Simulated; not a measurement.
In doubt: masses and optical values from hybrid runs of this build are listed as unsure (in some of the runs), which bears on the screening that GW takes from such a start.

System: BN (honeycomb monolayer).

The cell holds 2 atoms: 1 B and 1 N. Its edges and angles: a = 2.511 Å, b = 2.511 Å, c = 23.200 Å, α = 90.0°, β = 90.0°, γ = 120.0°. Vacuum lies along c.

```
B N
1.0
     2.51136    0.00000    0.00000
    -1.25568    2.17490    0.00000
     0.00000    0.00000   23.20000
B N
1 1
Cartesian
  0.0000 1.4499 11.6000
  1.2557 0.7250 11.6000
```

The structure was relaxed with PBE. The runs that relaxed it are not among those shown. PAW set soft_1, made with PBE.

Gaps computed with an electronic-structure code without a self-energy: HSE06 5.69 eV, r2SCAN 5.28 eV and PBE0 6.35 eV.

What gap should G0W0 on HSE06 give (12×12×1 mesh, 154 empty bands, screening to 66 eV, default PAW files)?

About 6.80 eV: on its mesh the run moves the gap from 5.69 eV by +1.11 eV. Among the scalar-relativistic levels given, PBE0 is nearest (−0.45 eV). Bands and cutoff are finite, so the gap is not at the basis limit. The miss can reach some tenths of an eV and take either sign; the mesh is an error of its own. The mesh in the plane is coarse for a sheet; gap and any exciton binding can still move on denser ones.

Wall times in the study that this comes from, which may hold more runs than are used here (BN, 2 atoms), all on 1 × NVIDIA H100 80GB HBM3 (shared by up to 6 runs) with 3 threads of AMD EPYC 7R13 (Zen 3), shared host:

| run | level | k-mesh | cutoff | empty bands | screening cutoff | frequencies | runs | wall time |
| --- | --- | --- | --- | --- | --- | --- | --- | --- |
| cell relaxation | PBE | 12×12×1 | 420 eV | – | – | – | 1 | 26 s |
| SCF and bands | PBE | 9×9×1 | 420 eV | – | – | – | 1 | 16 s |
| G0W0 | PBE | 3×3×1 to 18×18×1 | 420 eV | 54 to 609 | 33 eV to 165 eV | contour deformation; plasmon pole | 9 | 15 to 58 s each |
| SCF and bands | HSE06 | 9×9×1 | 420 eV | – | – | – | 1 | 22 s |
| SCF and bands | r2SCAN | 12×12×1 | 500 eV | – | – | – | 1 | 18 s |
| G0W0 | HSE06 | 12×12×1 | 420 eV | 154 | 66 eV | contour deformation | 1 | 68 s |
| G0W0 (altered settings) | PBE | 6×6×1 | 420 eV | 79 | 66 eV | contour deformation | 1 | 14 s |
| SCF and optical response | PBE | 24×24×1 | 420 eV | – | – | – | 1 | 18 s |
| SCF and bands | PBE0 | 9×9×1 | 420 eV | – | – | – | 1 | 24 s |

[Paths, hosts, dates, memory and timing lines, banners, echoed tables and standing remarks are left out of the program output.]

[Logs are printed without paths, hosts, clocks, repeated set-up lines and the standing remarks that a program may print on its own settings, such as how far it seeks lower states.]

[Runs of the session that timed out or met a known fault of the program may be left out.]

[Cells called generated may have been cut or substituted from an entry of the Crystallography Open Database or the Materials Project.]

[Hosts, paths, dates, database ids (printed as entryN), source tags and the programs' standing remarks are cut or masked in the printed files.]
